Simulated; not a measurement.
# ZrTeSe monolayer, Janus: energy less the reference against strain, fitted and tested on a withheld row

System: ZrTeSe monolayer, Janus, 1 Zr, 1 Se and 1 Te in the cell. From the study “ZrTeSe monolayer, Janus under uniaxial strain along a, the zigzag direction, with the width clamped”.

Method: DFT PBE, scalar-relativistic, plane waves, PAW; PAW set soft_1. Settings shared by all rows: cutoff 420 eV. The width is clamped, so the contraction across the strain that a free sheet shows is left out. Spin-orbit coupling is left out, which can matter for the heavy elements here. The starting cell was built on a prototype and not taken from a measurement. Only the zone centre was solved, so an instability at another wavevector cannot show here.

Energies are extrapolated to zero smearing, and E0 is that at rest; the cell is clamped and the atoms are relaxed; all runs use 12×12×1 k points and Methfessel-Paxton smearing of 0.2 eV.

The table, with one value held back:

| strain (%) | energy less the reference (meV/atom) |
| --- | --- |
| -3 | 6.06 |
| -2 | 2.81 |
| -1 | 0.77 |
| 0 | 0.00 |
| 1 | 0.63 |
| 2 | ? |
| 3 | 5.82 |
| 4 | 10.19 |
| 5 | 15.71 |

Fit the rows given and predict the energy less the reference at strain = 2 %.

**Law.** Counted from rest, the energy starts with the square of the strain, and a cubic term holds the first anharmonic part. In symbols, E = c2 x² + c3 x³, x in %, with energy less the reference in meV/atom.

**Fit.** Least squares on 7 rows gives c2 = 0.66137 and c3 = -0.0064047.

| strain (%) | computed | fit | computed − fit |
| --- | --- | --- | --- |
| -3 | 6.06 | 6.125 | -0.065 |
| -2 | 2.81 | 2.697 | 0.113 |
| -1 | 0.77 | 0.668 | 0.102 |
| 1 | 0.63 | 0.655 | -0.025 |
| 3 | 5.82 | 5.779 | 0.041 |
| 4 | 10.19 | 10.172 | 0.018 |
| 5 | 15.71 | 15.734 | -0.024 |

The cubic term is negative, so stretching costs less than compression of the same size.

**Prediction.** At strain = 2 % the law predicts 2.594 meV/atom. The computed value is 2.61 meV/atom, 0.016 above the prediction. The row lies between fitted rows, so this is an interpolation. The miss is smaller than the rms residual of the fit, 0.066.

Wall times in the study that this comes from, which may hold more runs than are used here (PBE, ZrTeSe, 3 atoms, cutoff 420 eV), all on 4 threads of Arm Neoverse V2, shared host:

| run | k-mesh | runs | wall time |
| --- | --- | --- | --- |
| cell relaxation | 6×6×1 | 1 | 13 s |
| cell relaxation | 12×12×1 | 2 | 29 to 31 s each |
| DFPT phonons | 12×12×1 | 9 | 99 s to 2.8 min each |
| relaxation of atoms | 12×12×1 | 8 | 50 to 70 s each |

[Hosts, paths, dates, database ids (printed as entryN), source tags and the programs' standing remarks are cut or masked in the printed files.]
